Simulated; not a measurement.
# Elastic response of antifluorite-type Li2S, displaced supercell (96 atoms): runs compared

Aim: relax antifluorite-type Li2S, displaced supercell (96 atoms), then change its volume and shape to read moduli from the stress.

Computed with an electronic-structure code: Kohn-Sham DFT, PBE, PAW (set soft_2), plane waves.

### 1. The cell as built

The cell holds 96 atoms: 32 S and 64 Li. Its edges and angles: a = 11.420 Å, b = 11.420 Å, c = 11.420 Å, α = 90.0°, β = 90.0°, γ = 90.0°. It derives from Li2S (antifluorite-type), repeated 2×2×2. Antifluorite-type Li2S (a = 5.71 Å), 2 x 2 x 2 conventional cells; every coordinate displaced by a Gaussian of 0.09 Å.

What the set-up can't give: Sampling is at Γ alone.

### 2. The reference run

The reference is a single point at the end of the relaxation.

Every strained cell starts from the geometry of this run, and its atoms are relaxed with the cell held.

Its input, with most atom lines left out:

```yaml
crystal:
  lattice:
    - [11.41708, -4.0e-05, -4.0e-05]
    - [-4.0e-05, 11.41709, 1.0e-05]
    - [-4.0e-05, 1.0e-05, 11.41708]
  atoms:
    - { symbol: S, position: [0.9993, 0.00073, 0.99907] }
    - { symbol: Li, position: [0.12429, 0.12574, 0.12405] }
    - { symbol: Li, position: [0.37433, 0.37578, 0.37408] }
    - { symbol: S, position: [0.99931, 0.25073, 0.24906] }
    - { symbol: Li, position: [0.12433, 0.37573, 0.37406] }
    - { symbol: Li, position: [0.37429, 0.12578, 0.1241] }
    - { symbol: S, position: [0.2493, 0.00076, 0.24907] }
    [... atom lines 8 to 96 left out ...]
kpoints:
  mp_grid: { grid: [1, 1, 1] }
hamiltonian:
  xc: pbe
scf:
  occupations: { method: fermi_dirac, width: 0.05 }
output:
  forces: true
  stress: true
  populations: intrinsic
  dos:
    method: { smearing: { sigma: 0.08 } }
    de: 0.1
    projected: { site_lists: { Li: [Li], S: [S] } }
  eigenvalues: true
  write_density: true
  write_potential: true
  volumetric_format: npy
```

| Item | Value |
| --- | --- |
| free energy per atom | -438.4994 eV/atom |
| r.m.s. force component | 0.00033 eV/Å |
| pressure | -0.001981 GPa |

Filled and empty levels are parted by 3.39 eV at Γ alone; the mesh holds the band edges only if they fold onto it, so the gap at this level can be narrower or closed, while semilocal functionals tend to narrow gaps against experiment.

### 3. The runs

Each row is one run, on 4 threads of Intel Xeon 6975P-C (Granite Rapids), shared host. The free energy is the program's total, comparable only between runs with the same functional, potentials and atoms.

| run | atoms | outcome | ionic steps, all passes | free energy (eV) | time | host memory (GiB) |
| --- | --- | --- | --- | --- | --- | --- |
| Single point at the start | 96 | converged | - | -42091.687 | 4.9 s | 1.6 |
| Cell and atoms relaxed | 96 | converged | 5 | -42095.942 | 23 s | 1.6 |
| Single point at the relaxed geometry | 96 | converged | - | -42095.942 | 8 s | 1.6 |
| Volume -3 % | 96 | converged | 2 | -42095.763 | 11 s | 1.6 |
| Volume +3 % | 96 | converged | 2 | -42095.779 | 12 s | 1.6 |
| Volume -6 % | 96 | converged | 2 | -42095.190 | 9.9 s | 1.5 |
| Volume +6 % | 96 | converged | 2 | -42095.322 | 12 s | 1.7 |
| Volume -10 % | 96 | converged | 2 | -42093.701 | 9.3 s | 1.4 |
| Stretched by 1 % along x | 96 | converged | 2 | -42095.902 | 11 s | 1.6 |
| Compressed by 1 % along x | 96 | converged | 2 | -42095.902 | 11 s | 1.6 |
| Sheared by 2 % in xy | 96 | converged | 2 | -42095.876 | 11 s | 1.6 |

In some runs the program notes that the SCF threshold is loose for the stress.

### 4. Pressure against volume

Atoms are relaxed at each volume, in the scaled cell.

| volume change (%) | volume (Å³/atom) | energy change (meV/atom) | pressure (GPa) | largest move on relaxing (Å) | bonds | gap (eV) |
| --- | --- | --- | --- | --- | --- | --- |
| -10 | 13.952 | 23.34 | 5.26 | 0.00 | 256 | 3.31 |
| -6 | 14.572 | 7.83 | 2.84 | 0.00 | 256 | 3.35 |
| -3 | 15.037 | 1.86 | 1.31 | 0.00 | 256 | 3.37 |
| +0 | 15.502 | 0.00 | 0.00 | - | 256 | 3.39 |
| +3 | 15.967 | 1.69 | -1.14 | 0.00 | 256 | 3.41 |
| +6 | 16.432 | 6.46 | -2.12 | 0.00 | 256 | 3.42 |

### 5. Uniaxial strain and shear

Stress (GPa, compression positive) less that of the relaxed cell, atoms relaxed:

| strain | xx | yy | zz | xy | energy change (meV/atom) |
| --- | --- | --- | --- | --- | --- |
| stretched by 1 % along x | -0.837 | -0.178 | -0.178 | 0.000 | 0.41 |
| compressed by 1 % along x | 0.861 | 0.194 | 0.194 | 0.000 | 0.41 |
| sheared by 2 % in xy | 0.023 | 0.023 | 0.017 | -0.712 | 0.69 |

### 6. Findings

The bulk modulus, from the slope of pressure against ln V over the three points nearest the relaxed volume, is 40.9 GPa; a quadratic over all points gives a pressure derivative of about 4.1. The gap goes from 3.31 eV at the smallest volume to 3.42 eV at the largest, +0.7 eV per unit of ln V by a straight line, on the run's k-points. In the Cartesian axes of the cell, finite differences give C11 = 84.9, C12 = 18.6, C13 = 18.6 and C66 = 35.6 GPa (the shear of 2 % is the engineering strain, εxy = 0.01). The mean of C11, C12 and C13, which equals the bulk modulus in a cubic or isotropic solid, is 40.7 GPa: it agrees with the bulk modulus within 10 %.

**Limits.** Strains are finite and relaxations stop at the force tolerance of the input, which can leave moduli too stiff; they are those of a static cell at zero temperature. Volumes are changed with the cell's shape held, so in an anisotropic solid the modulus lies over the one under free hydrostatic load. The program notes that the SCF threshold of the relaxations is loose for the stress.

The DFT runs together took 2.1 min of wall time.

[Logs are printed without paths, hosts, clocks, repeated set-up lines and the standing remarks that a program may print on its own settings, such as how far it seeks lower states.]

[Hosts, paths, dates, database ids (printed as entryN), source tags and the programs' standing remarks are cut or masked in the printed files.]
